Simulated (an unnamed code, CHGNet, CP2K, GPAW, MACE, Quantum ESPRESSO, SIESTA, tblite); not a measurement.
# GPAW runs on the unslipped end of a generalised stacking fault on (111) of Pb (72 atoms)

How do the settings of GPAW change the result for the unslipped end of a generalised stacking fault on (111) of Pb (72 atoms)? A plane-wave run serves as the yardstick.

Calculated with GPAW 26.7.0; the method is named at each step.

## Step 1: Set-up

The cell holds 72 atoms: 72 Pb. Its edges and angles: a = 10.501 Å, b = 12.125 Å, c = 17.247 Å, α = 90.0°, β = 90.0°, γ = 90.0°. It derives from Pb (fcc). Fcc Pb (a = 4.95 Å), cell with z along [111], 3 x 2 x 2 periods; the third cell vector is tilted by 0.000 of 1/2[1-10] and lengthened by 0.1 Å, so the stacking has no slip; displaced by a Gaussian of 0.01 Å. Then every atom was moved at random, 0.05 Å r.m.s. a Cartesian component. The structure's axis is c.

The yardstick, on the same geometry:

- method: Kohn-Sham DFT, PBE, PAW, plane waves (unnamed code); cutoff 420 eV, Γ point, fermi-dirac smearing of 0.05 eV; PAW set soft_2
- r.m.s. force component: 0.1556 eV/Å
- longest force: 0.475 eV/Å
- pressure: 2.733 GPa
- SCF cycles: 8
- time: 48 s on 4 threads of Arm Neoverse V2, shared host
- CPU time: 3.1 min

## Step 2: PBE, LCAO dzp, h 0.2 Å

Method: Kohn-Sham DFT, PBE, PAW, atomic orbitals (dzp).

run.py

```python
import numpy as np
from ase.io import read
from gpaw import GPAW, FermiDirac

atoms = read("structure.xyz")
atoms.calc = GPAW(
    mode="lcao",
    basis="dzp",
    h=0.2,
    xc="PBE",
    kpts={"size": (1, 1, 1), "gamma": True},
    occupations=FermiDirac(0.05),
    maxiter=200,
    symmetry={"point_group": False},
    txt="gpaw.txt",
)
energy = atoms.get_potential_energy(force_consistent=True)
forces = atoms.get_forces()
print(f"energy {energy:.6f} eV")
print("forces (eV/A)")
for i, (a, f) in enumerate(zip(atoms, forces)):
    print(f"{i:4d} {a.symbol:2s} {f[0]:10.5f} {f[1]:10.5f} {f[2]:10.5f}")
print(f"Fermi level {atoms.calc.get_fermi_level():.4f} eV")
for k in range(len(atoms.calc.get_ibz_k_points())):
    for s in range(atoms.calc.get_number_of_spins()):
        e = atoms.calc.get_eigenvalues(kpt=k, spin=s)
        n = np.searchsorted(e, atoms.calc.get_fermi_level())
        print(f"k {k} spin {s} levels about the Fermi level:", np.round(e[max(n - 6, 0):n], 4).tolist(), "|", np.round(e[n:n + 6], 4).tolist())
```

structure.xyz

```xyz
72
Lattice="10.50054 0.00000 0.00000 0.00000 12.12497 0.00000 0.00000 0.00000 17.24730" Properties=species:S:1:pos:R:3 pbc="T T T"
Pb 8.76921 9.04668 17.13157
Pb 8.73162 11.05082 2.92514
Pb 5.20701 9.10864 17.12985
Pb 5.25689 11.13521 2.82425
Pb 6.98569 6.08467 17.23402
Pb 7.08723 8.09511 2.95257
Pb 7.00449 10.17746 5.69075
Pb 8.70799 3.06640 17.15623
Pb 8.79147 5.07381 2.88996
Pb 8.74327 7.04388 5.85097
Pb 8.72532 9.10476 8.67039
Pb 8.76827 11.08829 11.44238
Pb 1.69374 9.02328 17.03809
Pb 1.83255 11.03578 2.92135
Pb 3.54834 6.05291 17.12105
Pb 3.46266 8.10518 2.86391
Pb 3.55601 10.09477 5.63021
Pb 5.24649 3.02858 17.08966
Pb 5.19315 5.11092 2.82097
Pb 5.28461 7.05164 5.65315
Pb 5.19325 9.04402 8.57381
Pb 5.20921 11.12066 11.41754
Pb 7.02434 12.09260 17.19349
Pb 6.87460 2.00656 2.88409
Pb 6.93099 4.06380 5.65711
Pb 6.98937 6.01641 8.67143
Pb 7.03085 8.01351 11.38011
Pb 7.03011 10.07318 14.25541
Pb 8.81699 1.10058 5.65918
Pb 8.71072 2.95874 8.54362
Pb 8.74159 4.97572 11.42323
Pb 8.74348 7.08171 14.29422
Pb 0.00756 6.11341 17.15261
Pb 0.09566 8.02418 2.84925
Pb 0.06909 10.07840 5.79889
Pb 1.76178 3.12194 17.13864
Pb 1.83287 5.14584 2.94153
Pb 1.75496 7.09456 5.72559
Pb 1.70508 9.09906 8.46463
Pb 1.80788 11.13363 11.40547
Pb 3.49899 0.10100 17.21022
Pb 3.47326 1.95103 2.88392
Pb 3.53417 4.11412 5.66729
Pb 3.52010 6.16991 8.57432
Pb 3.46759 8.11670 11.41116
Pb 3.57669 10.09780 14.18039
Pb 5.23777 1.10386 5.66074
Pb 5.29406 3.01293 8.63900
Pb 5.22181 5.04969 11.34855
Pb 5.18968 6.99950 14.21936
Pb 6.94779 12.08217 8.57915
Pb 6.92511 2.05130 11.43910
Pb 6.95724 3.98402 14.31043
Pb 8.73403 1.02395 14.24127
Pb 0.01250 12.09927 17.08362
Pb 10.48825 1.99674 2.86184
[... 12 atom lines left out ...]
Pb 10.46788 12.07514 8.55501
Pb 10.40204 1.98789 11.40391
Pb 0.03497 3.99627 14.33216
Pb 1.60763 1.11368 14.28818
```

Launch:

```
$ OMP_NUM_THREADS=1 python run.py > output.txt
```

The log of the run:

```text
energy -243.373017 eV
forces (eV/A)
   0 Pb   -0.10433    0.01385    0.21982
   1 Pb    0.32940    0.10355   -0.28909
   2 Pb    0.04021    0.12035    0.10816
   3 Pb    0.01899   -0.02919   -0.14164
   4 Pb   -0.02400    0.00009    0.02905
   5 Pb   -0.17642   -0.17145   -0.32541
   6 Pb    0.13233   -0.02067    0.16446
   7 Pb    0.13915   -0.13471    0.18665
   8 Pb    0.06103   -0.14966   -0.12977
   9 Pb   -0.08020    0.12520   -0.24726
  10 Pb   -0.02717   -0.12708   -0.28846
  11 Pb   -0.03831   -0.01647    0.01255
  12 Pb    0.10654    0.22184    0.42489
  13 Pb   -0.25991    0.10318   -0.40176
  14 Pb   -0.00136    0.04361    0.25201
  15 Pb    0.25566   -0.07806   -0.27623
  16 Pb    0.17584    0.12634    0.25020
  17 Pb    0.03772    0.03509    0.24935
  18 Pb    0.25691   -0.02512   -0.22458
  19 Pb   -0.10865    0.08685    0.14213
  20 Pb    0.21881    0.15201   -0.08773
  21 Pb    0.26968   -0.05917   -0.02676
  22 Pb   -0.13608   -0.00007    0.05958
  23 Pb    0.26607    0.04476   -0.31114
[...]
64 Pb   -0.13498    0.02163   -0.19658
  65 Pb   -0.31552    0.04994    0.25981
  66 Pb    0.05003   -0.13885   -0.14154
  67 Pb   -0.25411    0.12111    0.13811
  68 Pb    0.11192    0.26529    0.04865
  69 Pb    0.26190    0.07027    0.01419
  70 Pb   -0.16280    0.20253   -0.18982
  71 Pb    0.41312   -0.17954   -0.08107
Fermi level 7.5914 eV
k 0 spin 0 levels about the Fermi level: [7.2475, 7.2572, 7.494, 7.5252, 7.5383, 7.5559] | [7.5991, 7.6075, 7.6101, 7.6404, 7.6598, 7.6874]
```

gpaw.txt:

```text
Input parameters:
  mode=LCAO(),
  basis={'default': 'dzp'},
  h=0.2,
  kpts=MonkhorstPack(size=(1, 1, 1), gamma=True),
  maxiter=200,
  occupations=Occupations(name='fermi-dirac', width=0.05, fixmagmom=False),
  symmetry=Symmetry(point_group=False),
  xc=XC(name='PBE')
        Pb---------------Pb-------.
       /|                         |
      / | Pb       Pb       Pb    |
     /  |                         |
    /Pb |    Pb       Pb          |
   /   Pb       Pb      Pb       Pb
  /     |Pb                       |
 *      | Pb      Pb       Pb     |
 | Pb   |   Pb      PPb      Pb   |
 |      |     Pb                Pb|
 |    Pb|      Pb      Pb         |
 |      Pb       Pb      PPb      Pb
 |      | Pb       Pb       Pb    |
 |      |  Pb      Pb       Pb    |
 |   Pb |    Pb       Pb          |
 |     Pb       Pb      Pb        |
 |     Pb       Pb      Pb        |
 |      |Pb       Pb       Pb     |
 |      |   Pb      Pb       Pb   |
[... lines left out ...]
  Fermi-Dirac:
[... lines left out ...]
xc functional:
  name: PBE with 2 nearest neighbor stencil
interpolation: tri-quintic # 5. degree polynomial
convergence criteria:
- Maximum [total energy] change in last 3 cyles: 0.0005 eV / valence electron
- Maximum integral of absolute [dens]ity change: 0.0001 electrons / valence electron
- Maximum integral of absolute [eigenst]ate change: 4e-08 eV^2 / valence electron
maximum number of iterations: 200
SCF iterations
|iter     |      energy | eigst |  dens |
|---------|-------------|-------|-------|
|iter:   1| -249.789446 |      c|       |
|iter:   2| -248.676892 |      c| -1.55 |
|iter:   3| -244.935239 |      c| -1.59 |
|iter:   4| -314.104155 |      c| -1.93 |
|iter:   5| -243.409006 |      c| -1.16 |
|iter:   6| -243.438727 |      c| -2.22 |
|iter:   7| -243.885566c|      c| -2.26 |
|iter:   8| -243.323502 |      c| -2.13 |
|iter:   9| -243.130638 |      c| -2.39 |
|iter:  10| -243.109274c|      c| -2.72 |
|iter:  11| -243.081138c|      c| -2.89 |
|iter:  12| -243.081031c|      c| -3.55 |
|iter:  13| -243.080765c|      c| -3.89 |
|iter:  14| -243.080840c|      c| -4.06c|
Converged in 14 steps
Energy contributions relative to reference atoms: (reference = -40843761.362221)
Energy contributions:
  Kinetic:         206.779291
  Coulomb:        -199.905106
  Zero:              4.591258
  External:          0.000000
  Xc:             -254.254108
  Entropy:          -0.584352
  Spinorbit:         0.000000
  ----------------------------
  Free energy:    -243.373017
  Extrapolated:   -243.080840
dipole moment: (-84.011562, 201.172331, 775.871564)  # |e|*Ang
Fermi level: 7.591
Eigenvalues  # (at kpt = [0.000, 0.000, 0.000])
| band index |      eig [eV] | occ [0-2] |
|------------|---------------|-----------|
|          0 |        -9.703 |     2.000 |
|        ... |               |           |
|        495 |         7.227 |     1.999 |
|        496 |         7.243 |     1.998 |
[...]
|        510 |         7.821 |     0.020 |
|        ... |               |           |
|        608 |        12.143 |     0.000 |
Gap: 0.043 eV
Transition (v -> c):
  (s=0, k=0, n=502, [0.00, 0.00, 0.00]) -> (s=0, k=0, n=503, [0.00, 0.00, 0.00])
No difference between direct/indirect transitions
```

Banners, paths, timers and routine set-up lines are dropped from the logs unmarked, and long logs keep their key lines alone; longer cuts are marked.

Numbers from this run, and their distance from the reference:

| Item | Value |
| --- | --- |
| r.m.s. force component | 0.1673 eV/Å |
| r.m.s. difference of force components | 16.51 meV/Å |
| longest difference of force vectors | 49.75 meV/Å |
| force difference over r.m.s. force | 10.61 % |
| slope of forces against the reference's | 1.072 |
| correlation of force components | 0.9974 |

The surroundings of Pb35, which bears the longest force, nearest first, numbered as they follow in the input and with coordinates relative to it.

```
atom      x      y      z  distance (Å)  bonds      Fx      Fy  Fz (eV/Å)
Pb35   0.00   0.00   0.00          0.00     12  -0.374  -0.072     -0.345
Pb39   1.64  -0.98   2.67          3.28     12   0.028  -0.057      0.353
Pb69  -0.10   2.00   2.76          3.40     12   0.112   0.265      0.049
Pb38   1.69  -2.98  -0.07          3.43     12   0.125  -0.016     -0.020
Pb61   1.64   3.04  -0.11          3.45     12   0.144  -0.013      0.166
Pb17   3.49   0.02  -0.17          3.49     12   0.176   0.126      0.250
Pb14   1.76   0.96  -2.88          3.51     12  -0.260   0.103     -0.402
Pb10  -1.83  -3.03   0.05          3.54     12  -0.080   0.125     -0.247
 Pb2  -1.84   0.97  -2.87          3.55     12   0.329   0.104     -0.289
Pb11  -1.84  -0.97   2.87          3.55     12  -0.027  -0.127     -0.288
 Pb7  -3.57   0.10  -0.11          3.57     12   0.132  -0.021      0.164
Pb34   0.03  -2.05  -2.95          3.59     12  -0.358   0.049     -0.057
Pb29  -1.75   3.15  -0.14          3.60     12  -0.183  -0.021      0.066
```

Atoms are counted from 1 here, from 0 in the log.

Forces lie 11 % from the reference's.

## Step 3: PBE, plane waves 350 eV

Method: Kohn-Sham DFT, PBE, PAW, plane waves.

Changes to run.py since step 2:

```diff
@@ -2,3 +2,4 @@
 from ase.io import read
-from gpaw import GPAW, FermiDirac
+from gpaw import GPAW, FermiDirac, PW
+from ase.parallel import parprint as print
 
@@ -6,5 +7,3 @@
 atoms.calc = GPAW(
-    mode="lcao",
-    basis="dzp",
-    h=0.2,
+    mode=PW(350),
     xc="PBE",
@@ -14,2 +13,3 @@
     symmetry={"point_group": False},
+    nbands=589,
     txt="gpaw.txt",
@@ -22,2 +22,6 @@
     print(f"{i:4d} {a.symbol:2s} {f[0]:10.5f} {f[1]:10.5f} {f[2]:10.5f}")
+stress = -atoms.get_stress(voigt=False) * 160.21766
+print("stress (GPa, compression positive)")
+for row in stress:
+    print(" ".join(f"{x:10.4f}" for x in row))
 print(f"Fermi level {atoms.calc.get_fermi_level():.4f} eV")
```

structure.xyz is that of step 2.

Launch:

```
$ OMP_NUM_THREADS=1 mpirun -np 4 gpaw python run.py > output.txt
```

The log of the run:

```text
energy -257.594988 eV
forces (eV/A)
   0 Pb   -0.07958    0.01607    0.20824
   1 Pb    0.29977    0.08084   -0.27318
   2 Pb    0.04429    0.13036    0.11434
   3 Pb    0.01341   -0.00815   -0.13376
   4 Pb   -0.02548   -0.00900    0.04038
   5 Pb   -0.15549   -0.15073   -0.30038
   6 Pb    0.10788    0.01125    0.13242
   7 Pb    0.11567   -0.14286    0.16437
   8 Pb    0.06716   -0.15917   -0.13677
   9 Pb   -0.07260    0.13188   -0.23338
  10 Pb   -0.02897   -0.09424   -0.25848
  11 Pb   -0.01837   -0.01721    0.02576
[...]
67 Pb   -0.23010    0.08059    0.11903
  68 Pb    0.10862    0.23854    0.04016
  69 Pb    0.23416    0.06268    0.02945
  70 Pb   -0.15504    0.15627   -0.16429
  71 Pb    0.35619   -0.16651   -0.05958
stress (GPa, compression positive)
    1.7234     0.0322    -0.0028
    0.0322    -9.1783     0.7801
   -0.0028     0.7801    -1.0176
Fermi level 7.5463 eV
k 0 spin 0 levels about the Fermi level: [7.1988, 7.2082, 7.4512, 7.4819, 7.4933, 7.5122] | [7.5535, 7.5614, 7.5646, 7.595, 7.6149, 7.6415]
```

gpaw.txt:

```text
Input parameters:
  mode=PW(ecut=350.0),
  kpts=MonkhorstPack(size=(1, 1, 1), gamma=True),
  maxiter=200,
  nbands=589,
  occupations=Occupations(name='fermi-dirac', width=0.05, fixmagmom=False),
  symmetry=Symmetry(point_group=False),
  xc=XC(name='PBE')
[... lines left out ...]
  Converge bands: occupied
[... lines left out ...]
  Fermi-Dirac:
[... lines left out ...]
convergence criteria:
- Maximum [total energy] change in last 3 cyles: 0.0005 eV / valence electron
[... lines left out ...]
Converged in 21 steps
[... lines left out ...]
  Free energy:    -257.594988
[... lines left out ...]
Fermi level: 7.546
[... lines left out ...]
|------------|---------------|-----------|
|          0 |        -9.651 |     2.000 |
|        ... |               |           |
|        495 |         7.179 |     1.999 |
|        496 |         7.195 |     1.998 |
[...]
|        ... |               |           |
[...]
Gap: 0.041 eV
Transition (v -> c):
  (s=0, k=0, n=502, [0.00, 0.00, 0.00]) -> (s=0, k=0, n=503, [0.00, 0.00, 0.00])
No difference between direct/indirect transitions
Stress tensor  # eV/Ang^3
|         x |         y |         z |
|-----------|-----------|-----------|
[...]
| -0.000201 |  0.057287 | -0.004869 |
|  0.000017 | -0.004869 |  0.006351 |
```

Numbers from this run, and their distance from the reference:

```yaml
r_m_s_force_component: 0.1519 eV/Å
r_m_s_difference_of_force_components: 4.896 meV/Å
longest_difference_of_force_vectors: 14.54 meV/Å
force_difference_over_r_m_s_force: 3.146 %
slope_of_forces_against_the_reference_s: 0.9761
correlation_of_force_components: 0.9998
pressure: -2.824 GPa
pressure_difference: -5.557 GPa
```

This run lies far from the reference in pressure at the same functional.

Against the first run (11 %), the force difference from the reference is 3.1 % (21 SCF steps against 14).

## Step 4: PBE, LCAO szp(dzp), h 0.2 Å

Method: Kohn-Sham DFT, PBE, PAW, atomic orbitals (szp(dzp)).

Changes to run.py since step 3:

```diff
@@ -2,4 +2,3 @@
 from ase.io import read
-from gpaw import GPAW, FermiDirac, PW
-from ase.parallel import parprint as print
+from gpaw import GPAW, FermiDirac
 
@@ -7,3 +6,5 @@
 atoms.calc = GPAW(
-    mode=PW(350),
+    mode="lcao",
+    basis="szp(dzp)",
+    h=0.2,
     xc="PBE",
@@ -13,3 +14,2 @@
     symmetry={"point_group": False},
-    nbands=589,
     txt="gpaw.txt",
@@ -22,6 +22,2 @@
     print(f"{i:4d} {a.symbol:2s} {f[0]:10.5f} {f[1]:10.5f} {f[2]:10.5f}")
-stress = -atoms.get_stress(voigt=False) * 160.21766
-print("stress (GPa, compression positive)")
-for row in stress:
-    print(" ".join(f"{x:10.4f}" for x in row))
 print(f"Fermi level {atoms.calc.get_fermi_level():.4f} eV")
```

structure.xyz is that of step 3.

Launch:

```
$ OMP_NUM_THREADS=1 python run.py > output.txt
```

The log of the run:

```text
energy -223.886942 eV
forces (eV/A)
   0 Pb   -0.11590    0.01476    0.23271
   1 Pb    0.34372    0.10662   -0.30510
   2 Pb    0.03630    0.12617    0.12159
   3 Pb    0.03313   -0.03865   -0.16367
   4 Pb   -0.02206   -0.00015    0.03708
   5 Pb   -0.18271   -0.16731   -0.34517
   6 Pb    0.14221   -0.01677    0.18681
   7 Pb    0.14005   -0.13807    0.20286
   8 Pb    0.06722   -0.15671   -0.14324
   9 Pb   -0.08280    0.12606   -0.25460
  10 Pb   -0.03662   -0.12180   -0.30524
  11 Pb   -0.03448   -0.00726    0.00740
[...]
67 Pb   -0.26789    0.12666    0.14368
  68 Pb    0.11015    0.27190    0.06124
  69 Pb    0.27324    0.06358    0.00059
  70 Pb   -0.17696    0.21259   -0.18786
  71 Pb    0.44939   -0.19010   -0.08725
Fermi level 7.6234 eV
k 0 spin 0 levels about the Fermi level: [7.2895, 7.299, 7.5169, 7.5488, 7.5659, 7.5811] | [7.631, 7.6355, 7.6387, 7.6695, 7.7209, 7.748]
```

gpaw.txt:

```text
Input parameters:
  mode=LCAO(),
  basis={'default': 'szp(dzp)'},
  h=0.2,
  kpts=MonkhorstPack(size=(1, 1, 1), gamma=True),
  maxiter=200,
  occupations=Occupations(name='fermi-dirac', width=0.05, fixmagmom=False),
  symmetry=Symmetry(point_group=False),
  xc=XC(name='PBE')
[... lines left out ...]
  Fermi-Dirac:
[... lines left out ...]
convergence criteria:
- Maximum [total energy] change in last 3 cyles: 0.0005 eV / valence electron
[... lines left out ...]
Converged in 14 steps
[... lines left out ...]
  Free energy:    -223.886942
[... lines left out ...]
Fermi level: 7.623
[... lines left out ...]
|          0 |        -9.756 |     2.000 |
|        ... |               |           |
|        495 |         7.266 |     1.998 |
|        496 |         7.284 |     1.998 |
[...]
|        510 |         7.879 |     0.012 |
|        ... |               |           |
|        608 |        12.202 |     0.000 |
Gap: 0.050 eV
Transition (v -> c):
  (s=0, k=0, n=502, [0.00, 0.00, 0.00]) -> (s=0, k=0, n=503, [0.00, 0.00, 0.00])
No difference between direct/indirect transitions
```

Numbers from this run, and their distance from the reference:

```yaml
r_m_s_force_component: 0.1767 eV/Å
r_m_s_difference_of_force_components: 25.9 meV/Å
longest_difference_of_force_vectors: 87.48 meV/Å
force_difference_over_r_m_s_force: 16.65 %
slope_of_forces_against_the_reference_s: 1.131
correlation_of_force_components: 0.9959
```

This is a coarse setting, run to see what it loses.

Against the first run (11 %), the force difference from the reference is 17 %, with 1008 basis functions against 1656: the smaller basis costs accuracy.

(Continued in part 2 of 2.)

[Also dropped from logs without a mark: logging warnings of Python, and SIESTA's first energy breakdown and zero terms.]

[Logs are printed without paths, hosts, clocks, repeated set-up lines and the standing remarks that a program may print on its own settings, such as how far it seeks lower states.]

[Hosts, paths, dates, database ids (printed as entryN), source tags and the programs' standing remarks are cut or masked in the printed files.]

[This study's Quantum ESPRESSO runs used version 7.5.]
